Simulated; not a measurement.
# Structural relaxation of random alloy of the zinc-blende GaAs-AlAs line, x = 0.875 (64 atoms), part 3 of 3

Aim: bring random alloy of the zinc-blende GaAs-AlAs line, x = 0.875 (64 atoms) to a nearby minimum of the energy and see what moves.

Kohn-Sham DFT, PBE, PAW (set soft_2), plane waves.

The cell: 28 Al, 32 As and 4 Ga. The host structure and its lattice constant were typed by rule, without a check against the phase diagram. Only the Γ point is sampled in the main run, in a cell whose shortest periodic width is 11 Å.

So far. Step 3 (Cell and atoms relaxed): The relaxation changed the energy by -5.01 meV/atom, and atoms moved by 0.031 Å r.m.s., 0.06 Å at most. Step 6 (K-mesh 2×2×2): Forces differ from those of the single point at the relaxed geometry by 2.4 meV/Å r.m.s.; the energy by -64 meV/atom, the pressure by -0.19 GPa and the gap by +0.013 eV. It took 2.8 min and 8 cycles; the reference's time can't be set against it, since the two runs asked for unlike analyses.

## (7) Functional HSE06

HSE06 mixes in a quarter of exact exchange at short range, which counters self-interaction, at a higher cost.

This step: Kohn-Sham DFT, HSE06, PAW (set soft_2), plane waves.

input.yaml

```yaml
crystal:
  lattice:
    - [11.47365, -0.00031, 0.00052]
    - [-0.00031, 11.47232, -0.00033]
    - [0.00052, -0.00033, 11.47301]
  atoms:
    [... the 64 atom lines of step 5 ...]
kpoints:
  mp_grid: { grid: [1, 1, 1] }
hamiltonian:
  xc: hse06
scf:
  occupations: { method: fermi_dirac, width: 0.025 }
output:
  forces: true
  stress: true
  populations: true
  dos:
    method: { smearing: { sigma: 0.08 } }
    de: 0.05
    projected: { site_lists: { Al: [Al], As: [As], Ga: [Ga] } }
  eigenvalues: true
```

The run is started by

```console
$ dft run input.yaml --threads 4 --pin off --max-ram 8192MiB --backend cpu --events-out ev --progress --plain --runs-dir out
```

Numbers of over 12 decimals in the logs are rounded to 6 here.

Output:

```text
Warning: output.stress: scf.convergence.dr2_threshold = 1e-7 eV (the SCF's general default) is looser than the 1.6e-9 eV advised for a printed stress (1e-10 eV for each atom of the cell: 64, of which 16 are counted). What an SCF threshold leaves in a stress goes as its square root, and in the free energy as the threshold itself, and one threshold admits the most on a small cell: [...]
Warning: output.stress: scf.exx.energy_threshold = 1e-6 eV is looser than the 1.6e-7 eV advised for a stress under a hybrid functional (1e-8 eV for each atom of the cell: 64, of which 16 are counted). Every SCF of the exchange loop can meet its threshold on dr2 while the loop round them stops early: [...]
exact exchange: scf.exx.singularity resolves to wigner_seitz, which cuts the screened interaction at the faces of the exchange supercell's Wigner-Seitz cell, so that each pair interacts once, at the shortest of its separations (the periodic images that this leaves out come, [...]
[...]
Crystal: 64 atoms, lattice volume = 1510.185 Å³
Basis set: ecut = 420 eV, 29423 PW (Γ), exchange–correlation on 160×160×160 points (8 copies of the dense FFT grid, shifted against one another)
Bands: 372, of which v1, the nominal top of the filled ones, is band 308 counted from 1 (307 counted from 0)
Symmetry: 1 space group operations
[...]
k-points: 1
[...]
SCF iter   1: F=—  HF=-185604.386493 eV  |F-HF|=—  |Δ(HF+E_count)|=         —  Δρ=9.80e-4  dr2=1.23e-2  ethr=1.77e-3  ⟨swp⟩=8.0  Hψ=1533  notcnv=0
[...]
SCF iter   4: F=—  HF=-185604.396590 eV  |F-HF|=—  |Δ(HF+E_count)|=   8.40e-4  Δρ=1.38e-4  dr2=3.25e-4  ethr=4.32e-8  ⟨swp⟩=5.0  Hψ=1617  notcnv=0  defer=6
eigensolver tolerance schedule calibrated: the retry pair's looser diagonalisation under-reported the residual by θ = 0.18 (0.14/decade); ethr = c·dr2/N_el runs at the constant in force after the calibration composes with the one it found (an armed cap, an earlier calibration), c = 5.0e-2
SCF iter   5: F=-185604.396733 eV  HF=-185604.396709 eV  |F-HF|=2.39e-5  |Δ(HF+E_count)|=   1.19e-4  Δρ=6.99e-5  dr2=6.37e-5  ethr=2.64e-8  ⟨swp⟩=6.0  Hψ=871  notcnv=0  defer=6
SCF 1 stopped early in 5 iterations: F = -185604.396733 eV  dr2 = 6.37e-5
[...]
Exchange kernel: α = 0.2500, screened, ω = 0.2079 Å⁻¹, Wigner–Seitz truncation, v(0) = 964.1081 eV·Å³, q-mesh 1×1×1, nearest image of the exchange supercell L = 11.47 Å, pair-density grid 50×50×50, without the augmentation charges, whose exchange is taken in its separable form (sized by the pseudopotential files, [...]
Frozen-core exchange: fock
SCF iter   1: F=—  HF=-185659.868841 eV  |F-HF|=—  |Δ(HF+E_count)|=         —  Δρ=5.95e-3  dr2=2.64e-1  ethr=1.03e-7  ⟨swp⟩=20.0  Hψ=2311  notcnv=0
[...]
SCF iter   8: F=—  HF=-185659.734506 eV  |F-HF|=—  |Δ(HF+E_count)|=   2.80e-3  Δρ=8.81e-5  dr2=1.51e-4  ethr=4.46e-9  ⟨swp⟩=6.0  Hψ=1510  notcnv=0  defer=5
SCF iter   9: F=-185659.734460 eV  HF=-185659.734466 eV  |F-HF|=5.20e-6  |Δ(HF+E_count)|=   4.08e-5  Δρ=1.10e-5  dr2=7.43e-6  ethr=4.46e-9  ⟨swp⟩=4.0  Hψ=845  notcnv=0
SCF 2 stopped early in 9 iterations: F = -185659.734460 eV  dr2 = 7.43e-6
  Residual-converged pass: ⟨swp⟩=4.0  Hψ=989  notcnv=0  max |occ|·‖R‖ = 6.1e-6 eV (tolerance 6.7e-6 eV)  dr2=7.23e-6  dr2_onsite=3.84e-7  max |Δocc| = 0.0e0
[...]
hybrid outer 1: dexx = +1.916e-1 eV, tail = 8.57e-4 eV
[...]
Frozen-core exchange: fock
SCF iter   1: F=—  HF=-185659.739482 eV  |F-HF|=—  |Δ(HF+E_count)|=         —  Δρ=3.78e-5  dr2=1.51e-5  ethr=6.96e-7  ⟨swp⟩=16.0  Hψ=862  notcnv=0
[...]
SCF iter   5: F=—  HF=-185659.739510 eV  |F-HF|=—  |Δ(HF+E_count)|=   2.56e-9  Δρ=1.69e-6  dr2=5.67e-7  ethr=3.04e-11  ⟨swp⟩=5.0  Hψ=1022  notcnv=0  defer=6
SCF iter   6: F=-185659.739510 eV  HF=-185659.739510 eV  |F-HF|=7.39e-9  |Δ(HF+E_count)|=   1.16e-7  Δρ=4.70e-7  dr2=1.08e-8  ethr=3.04e-11  ⟨swp⟩=6.0  Hψ=810  notcnv=0  defer=5
SCF 3 converged in 6 iterations: F = -185659.739510 eV  dr2 = 1.08e-8
[...]
hybrid outer 2: dexx = +1.453e-5 eV, tail = 2.64e-7 eV, Δε = 2.65e-3 eV (about 7.66e-5 eV left of the loop's levels), ΔF = 4.01e-3 eV/Å (tail 5.20e-4)
[...]
Frozen-core exchange: fock
SCF iter   1: F=—  HF=-185659.739510 eV  |F-HF|=—  |Δ(HF+E_count)|=         —  Δρ=8.69e-7  dr2=1.86e-8  ethr=2.14e-10  ⟨swp⟩=20.0  Hψ=1167  notcnv=7
[...]
SCF iter   2: F=-185659.739510 eV  HF=-185659.739510 eV  |F-HF|=1.22e-9  |Δ(HF+E_count)|=   3.81e-9  Δρ=2.91e-7  dr2=2.60e-9  ethr=7.09e-12 (applied; sched 1.36e-12)  ⟨swp⟩=4.0  Hψ=992  notcnv=0
SCF 4 converged in 2 iterations: F = -185659.739510 eV  dr2 = 2.60e-9
[...]
hybrid SCF converged: 3 outer / 17 inner (+5 warm-up), last move |dexx| = 5.15e-9 eV, tail = 6.35e-9 eV
Stability not checked: this state was not tested for a lower state beside it, because the functional holds exact exchange (a hybrid, or Hartree-Fock), whose exchange loop this test does not read (fock_operator; see scf.lower_state_search)
Free energy (F): -185659.739510 eV
Frozen-core exchange: fock
[...]
Internal energy: -185659.739510 eV  (E = F + TS)
E sigma→0 (E₀):  -185659.739510 eV
Fermi energy:    6.799963 eV
[...]
Σ components = -185659.739510   (vs F -185659.739510, Δ=2.91e-11)
--- Forces (eV/Å), atoms counted from 1 ---
  atom   1  Al     0.00102040    -0.00032640     0.00017940
  atom   2  As    -0.00366965    -0.00328921     0.04339553
  atom   3  Ga     0.00192386    -0.00102204    -0.00158717
  atom   4  As    -0.02379267    -0.01964545    -0.01882425
[...]
atom  64  As     0.00376348     0.00447883     0.00094391
  max |Σ_I F_I| component: 2.98e-5 eV/Å
--- Stress (GPa, compression-positive) ---
       -1.787204       0.003332      -0.005551
        0.003332      -1.784655       0.004298
       -0.005551       0.004298      -1.786912
  P = ⅓ Tr σ = -1.7863 GPa (-17.863 kbar)
--- Band table (eV) ---
[...]
--- Löwdin populations: 64 sites ---
  site symbol       q [e]
     0     Al      2.5639
     1     As     15.2307
     2     Ga     12.8644
[...]
63     As     15.3851
  spilling = 0.002736 (of n_electrons = 616.000000)
```

It took 5.5 min on 4 threads of Arm Neoverse V2, shared host; peak memory 4.3 GiB; 21 min of CPU time.

The program notes that the exchange threshold is loose for the stress and the SCF threshold is loose for the stress.

Geometry and reference: those of the single point at the relaxed geometry.

Forces differ from those of the single point at the relaxed geometry by 10 meV/Å r.m.s.; the pressure by -1.8 GPa and the gap by +0.67 eV. It took 5.5 min and 22 cycles; the reference's time can't be set against it, since the two runs asked for unlike analyses.

Numbers from this run:

```
free energy                                      : -185659.7395 eV
free energy per atom                             : -2900.9334 eV/atom
SCF cycles                                       : 22
pressure                                         : -1.786 GPa
r.m.s. force component                           : 0.01024 eV/Å
longest force                                    : 0.04367 eV/Å
Fermi energy                                     : 6.8 eV
gap (highest filled to lowest empty level) : 2.14 eV
spilling of the projection                       : 0.002736
```

Löwdin charges by element (they lack the spilled electrons, 0.026 e an atom on average):

```
element  coordination  atoms  mean charge (e)  spread   least    most
     Al           all     28            0.436  8.0e-4   0.435   0.438
     As           all     32           -0.346  0.0509  -0.385  -0.230
     Ga           all      4            0.135  9.0e-4   0.134   0.136
```

Charge against the make-up of the first shell:

```
Ga neighbours of As  atoms  mean charge (e)
                  0     19           -0.385
                  1     10           -0.308
                  2      3           -0.231
```

States in the cell by windows of 1 eV, zero at the Fermi level; the larger projections on atomic orbitals stand beside the total:

```
from (eV)  to (eV)  total  As p  Al p  Al s  As s
      -18      -17    4.9   0.0   0.0   0.0   0.0
      -17      -15    0.0   0.0   0.0   0.0   0.0
      -15      -14    0.7   0.0   0.0   0.2   0.4
      -14      -13   13.1   0.4   2.1   2.3   7.6
      -13      -12   32.2   0.7   6.2   3.2  20.7
      -12      -11   18.0   0.0   4.0   0.0  13.2
      -11       -8    0.0   0.0   0.0   0.0   0.0
       -8       -7   11.3   5.8   1.1   2.0   0.2
       -7       -6   26.5  14.1   1.4   8.9   0.9
       -6       -5   12.2   6.5   1.2   3.3   0.9
       -5       -4   55.3  33.9  12.9   3.9   2.0
       -4       -3   16.7  10.5   5.1   0.1   0.0
       -3       -2   49.7  36.9  10.9   0.0   0.0
       -2       -1   19.8  15.8   2.8   0.0   0.0
       -1        0    0.5   0.4   0.0   0.0   0.0
        0        1    0.8   0.0   0.5   0.0   0.2
        1        2   21.1   2.5   5.1   5.3   3.8
        2        3   23.6   3.0  10.5   4.3   1.8
        3        4   34.2   6.7  11.9   5.1   2.4
        4        5   25.4   5.4  11.9   0.3   0.0
```

Between -26 and -18 eV lie 35 more states.

The stored curve holds about 296 of the 616 electrons; the rest, give or take the few that broadening carries across the Fermi level, lie in deeper levels below its range.

The levels nearest the highest filled one (over half full), pooled over k-points and spins:

```
level less the highest filled one (eV)  occupation
                                -0.885           2
                                -0.875           2
                                -0.865           2
                               -0.0015           2
                               -0.0011           2
                                     0           2
                                  2.14           0
                                  2.14           0
                                  2.14           0
                                  2.36           0
                                  2.47           0
                                  2.56           0
```

## (8) Functional r2SCAN (500 eV)

The meta-GGA r2SCAN uses the kinetic energy density as well as the density and its gradient. Besides, the cutoff goes from 420 to 500 eV.

This step: Kohn-Sham DFT, r2SCAN, PAW (set soft_2), plane waves.

Edit input.yaml of step 7 so:

```diff
@@ -10,3 +10,3 @@
 hamiltonian:
-  xc: hse06
+  xc: r2scan
 scf:
```

Output:

```text
[...]
Crystal: 64 atoms, lattice volume = 1510.185 Å³
Basis set: ecut = 500 eV, 38401 PW (Γ), exchange–correlation on 360×360×360 points (64 copies of the dense FFT grid, shifted against one another)
Bands: 372, of which v1, the nominal top of the filled ones, is band 308 counted from 1 (307 counted from 0)
Symmetry: 1 space group operations
[...]
k-points: 1
[...]
SCF iter   1: F=—  HF=-185993.191580 eV  |F-HF|=—  |Δ(HF+E_count)|=         —  Δρ=5.19e-3  dr2=5.81e-1  dr2_τ=2.59e-1  ethr=1.77e-3  ⟨swp⟩=7.0  Hψ=1410  notcnv=0  defer=11
[...]
SCF iter   8: F=—  HF=-185993.775221 eV  |F-HF|=—  |Δ(HF+E_count)|=   1.92e-6  Δρ=1.86e-6  dr2=1.28e-7  dr2_τ=1.17e-9  ethr=6.79e-10  ⟨swp⟩=2.0  Hψ=558  notcnv=0  defer=57
SCF iter   9: F=-185993.775221 eV  HF=-185993.775221 eV  |F-HF|=2.97e-8  |Δ(HF+E_count)|=   1.66e-8  Δρ=8.89e-7  dr2=2.14e-8  dr2_τ=2.33e-10  ethr=1.62e-11  ⟨swp⟩=13.0  Hψ=1830  notcnv=0
SCF 1 converged in 9 iterations: F = -185993.775221 eV  dr2 = 2.14e-8
[...]
SCF converged after 9 iterations
Free energy (F): -185993.775221 eV
[...]
Internal energy: -185993.775221 eV  (E = F + TS)
E sigma→0 (E₀):  -185993.775221 eV
Fermi energy:    6.880255 eV
[...]
Σ components = -185993.775221   (vs F -185993.775221, Δ=0.00e0)
--- Forces (eV/Å), atoms counted from 1 ---
  atom   1  Al    -0.00285050    -0.00396002     0.00418281
  atom   2  As    -0.00295926    -0.00121973     0.06177109
  atom   3  Ga     0.00437111    -0.00456289     0.00172607
  atom   4  As    -0.03068933    -0.02811952    -0.02780025
[...]
atom  64  As     0.00212811     0.00167359     0.00046612
  max |Σ_I F_I| component: 1.34e-5 eV/Å
--- Stress (GPa, compression-positive) ---
       -2.023486       0.003587      -0.005533
        0.003587      -2.022569       0.004242
       -0.005533       0.004242      -2.022280
  P = ⅓ Tr σ = -2.0228 GPa (-20.228 kbar)
--- Band table (eV) ---
[...]
--- Löwdin populations: 64 sites ---
  site symbol       q [e]
     0     Al      2.5285
     1     As     15.2470
     2     Ga     12.8651
[...]
63     As     15.4204
  spilling = 0.002753 (of n_electrons = 616.000000)
```

It took 49 s on 4 threads; peak memory 4.3 GiB.

Geometry and reference: those of the single point at the relaxed geometry.

Forces differ from those of the single point at the relaxed geometry by 14 meV/Å r.m.s.; the pressure by -2.0 GPa and the gap by +0.36 eV. It took 49 s and 9 cycles; the reference's time can't be set against it, since the two runs asked for unlike analyses.

## (9) Functional PBEsol

PBEsol restores the gradient expansion of exchange for slowly varying densities and usually gives shorter bonds in solids than PBE.

This step: Kohn-Sham DFT, PBEsol, PAW (set soft_2), plane waves.

Edit input.yaml of step 8 so:

```diff
@@ -10,3 +10,3 @@
 hamiltonian:
-  xc: r2scan
+  xc: pbesol
 scf:
```

Output:

```text
[...]
Crystal: 64 atoms, lattice volume = 1510.185 Å³
Basis set: ecut = 420 eV, 29423 PW (Γ), exchange–correlation on 160×160×160 points (8 copies of the dense FFT grid, shifted against one another)
Bands: 372, of which v1, the nominal top of the filled ones, is band 308 counted from 1 (307 counted from 0)
Symmetry: 1 space group operations
[...]
k-points: 1
[...]
SCF iter   1: F=—  HF=-183699.062062 eV  |F-HF|=—  |Δ(HF+E_count)|=         —  Δρ=1.40e-3  dr2=5.07e-2  ethr=1.77e-3  ⟨swp⟩=6.0  Hψ=1408  notcnv=0  defer=10
[...]
SCF iter   7: F=—  HF=-183699.032478 eV  |F-HF|=—  |Δ(HF+E_count)|=   5.41e-6  Δρ=2.96e-6  dr2=1.46e-7  ethr=3.25e-10  ⟨swp⟩=2.0  Hψ=627  notcnv=0  defer=47
SCF iter   8: F=-183699.032478 eV  HF=-183699.032478 eV  |F-HF|=1.47e-8  |Δ(HF+E_count)|=   2.33e-7  Δρ=8.46e-7  dr2=1.24e-8  ethr=1.62e-11  ⟨swp⟩=11.0  Hψ=1711  notcnv=0
SCF 1 converged in 8 iterations: F = -183699.032478 eV  dr2 = 1.24e-8
[...]
SCF converged after 8 iterations
Free energy (F): -183699.032478 eV
[...]
Internal energy: -183699.032478 eV  (E = F + TS)
E sigma→0 (E₀):  -183699.032478 eV
Fermi energy:    6.772440 eV
[...]
Σ components = -183699.032478   (vs F -183699.032478, Δ=0.00e0)
--- Forces (eV/Å), atoms counted from 1 ---
  atom   1  Al    -0.00308703    -0.00377558     0.00056233
  atom   2  As    -0.00081372     0.00146281     0.08910287
  atom   3  Ga     0.00257162    -0.00249880    -0.00025202
  atom   4  As    -0.04194356    -0.04311517    -0.04253565
[...]
atom  64  As    -0.00022691    -0.00151271    -0.00015028
  max |Σ_I F_I| component: 3.50e-6 eV/Å
--- Stress (GPa, compression-positive) ---
       -2.040870       0.003436      -0.005070
        0.003436      -2.040670       0.003984
       -0.005070       0.003984      -2.039706
  P = ⅓ Tr σ = -2.0404 GPa (-20.404 kbar)
--- Band table (eV) ---
[...]
--- Löwdin populations: 64 sites ---
  site symbol       q [e]
     0     Al      2.5923
     1     As     15.1936
     2     Ga     12.9200
[...]
63     As     15.3624
  spilling = 0.002453 (of n_electrons = 616.000000)
```

Wall time 17 s (4 threads); peak memory 1.9 GiB; 65 s of CPU time.

Geometry and reference: those of the single point at the relaxed geometry.

Forces differ from those of the single point at the relaxed geometry by 20 meV/Å r.m.s.; the pressure by -2.0 GPa and the gap by -0.11 eV.

## (10) What each setting buys

Each row is set against the single point at the relaxed geometry (Kohn-Sham DFT, PBE, PAW (set soft_2), plane waves; r.m.s. force component 0.00196 eV/Å). Energies are set beside the reference only for runs with its functional, potentials and electron count. Times are for 4 threads of Arm Neoverse V2, shared host. The reference's time includes grids, which some other runs skip.

```
                       run  Δ force, r.m.s. (meV/Å)  Δ energy (meV/atom)  Δ pressure (GPa)  Δ gap (eV)  cycles     time  host memory (GiB)
                 reference                        -                    -                 -           -       7     18 s                1.8
              k-mesh 2×2×2                     2.39                -64.2            -0.194      0.0125       8  2.8 min                6.1
          functional HSE06                     10.2                    -             -1.77       0.672      22  5.5 min                4.3
functional r2SCAN (500 eV)                     14.1                    -             -2.01       0.360       9     49 s                4.3
         functional PBEsol                     20.0                    -             -2.02      -0.106       8     17 s                1.9
```

## (11) What came out

```
energy change in the relaxation                  : -5.006 meV/atom
r.m.s. displacement                              : 0.031 Å
largest displacement                             : 0.06 Å
free energy per atom                             : -2900.0691 eV/atom
density                                          : 3.774 g/cm³
pressure                                         : -0.01623 GPa
r.m.s. force component                           : 0.00196 eV/Å
gap (highest filled to lowest empty level) : 1.468 eV
wall time of the 7 DFT runs                      : 11 min
```

What this shows: Relaxation lowers the energy by 5.01 meV/atom and moves atoms by 0.031 Å r.m.s.; the r.m.s. force component goes from 0.22 to 0.0020 eV/Å. Displacements are taken in the final cell, so they leave out its strain. By the final cutoffs no bond was broken or made. The cell grew by 0.2 % in volume. From the first step to the last the energy fell by 0.320 eV, across changes of basis, and the largest move was 0.06 Å (Al57, with 1 other atom within 2 % of it). The As-Ga bonds go from 2.490 Å (spread 0.030) to 2.492 Å (spread 0.001). By these cutoffs all Al atoms have 4, all As atoms have 4 and all Ga atoms have 4 bonded neighbours. Between filled and empty levels lie 1.47 eV (at Γ alone); a semilocal functional tends to put such gaps too low.

Among the changes of functional, dispersion, potentials or spin set against this reference, functional PBEsol moves the forces most, by 20 meV/Å r.m.s. The gap changes by +0.67 eV with HSE06.

[Logs are printed without paths, hosts, clocks, repeated set-up lines and the standing remarks that a program may print on its own settings, such as how far it seeks lower states.]

[Hosts, paths, dates, database ids (printed as entryN), source tags and the programs' standing remarks are cut or masked in the printed files.]
